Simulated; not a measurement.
```
! title: CsAgMoO4 (built on the sites of a database entry of CsLiMoO4): relaxing the cell for a phonon run
! method: DFT PBE+D4, scalar-relativistic, plane waves, PAW
! program: unnamed code
! settings of one run: cutoff 420 eV, 4×4×4 k-mesh, fixed occupations
! cost: 2 runs, 3.7 s in all on 8 threads of Arm Neoverse V2, shared host (the runs of this entry)
! notes: The structure was built from a prototype and need not be the compound’s stable phase. The program’s warnings: xc potential rough in thin density. Spin-orbit coupling is left out, which can matter for the heavy elements here. The starting cell was built on a prototype and not taken from a measurement, so the phase need not exist.
! space group after relaxation (within 0.01 Å): F-43m
! lattice constant a: 9.227 Å
! lattice constant b: 9.227 Å
! lattice constant c: 9.227 Å
! volume per atom: 28.1 Å³
! gap on the k-mesh: 2.90 eV
CELL_PARAMETERS angstrom
0.00000 4.61341 4.61341
4.61341 0.00000 4.61341
4.61341 4.61341 0.00000
ATOMIC_POSITIONS crystal
Cs 0.75000 0.75000 0.75000
Ag 0.50000 0.50000 0.50000
Mo 0.25000 0.25000 0.25000
O 0.91697 0.36101 0.36101
O 0.36101 0.36101 0.91697
O 0.36101 0.91697 0.36101
O 0.36101 0.36101 0.36101
```

```
! title: Mg2Ir (built on the sites of a database entry of Sr2Rh): relaxing the cell for a phonon run
! method: DFT PBEsol, scalar-relativistic, plane waves, PAW
! program: unnamed code
! settings of one run: cutoff 420 eV, 10×10×10 k-mesh, Methfessel-Paxton occupations, smearing width 0.15 eV
! cost: 4 runs, 5.3 s in all on 8 threads of Arm Neoverse V2, shared host (the runs of this entry)
! notes: The structure was built from a prototype and need not be the compound’s stable phase. The runs are without spin polarisation, although the cell has an odd electron count. Spin-orbit coupling is left out, which can matter for the heavy elements here. The starting cell was built on a prototype and not taken from a measurement, so the phase need not exist.
! space group after relaxation (within 0.01 Å): Fm-3m
! lattice constant a: 6.155 Å
! lattice constant b: 6.155 Å
! lattice constant c: 6.155 Å
! volume per atom: 19.4 Å³
CELL_PARAMETERS angstrom
0.00000 3.07726 3.07726
3.07726 0.00000 3.07726
3.07726 3.07726 0.00000
ATOMIC_POSITIONS crystal
Mg 0.75000 0.75000 0.75000
Mg 0.25000 0.25000 0.25000
Ir 0.00000 0.00000 0.00000
```

[Logs are printed without paths, hosts, clocks, repeated set-up lines and the standing remarks that a program may print on its own settings, such as how far it seeks lower states.]

[Hosts, paths, dates, database ids (printed as entryN), source tags and the programs' standing remarks are cut or masked in the printed files.]
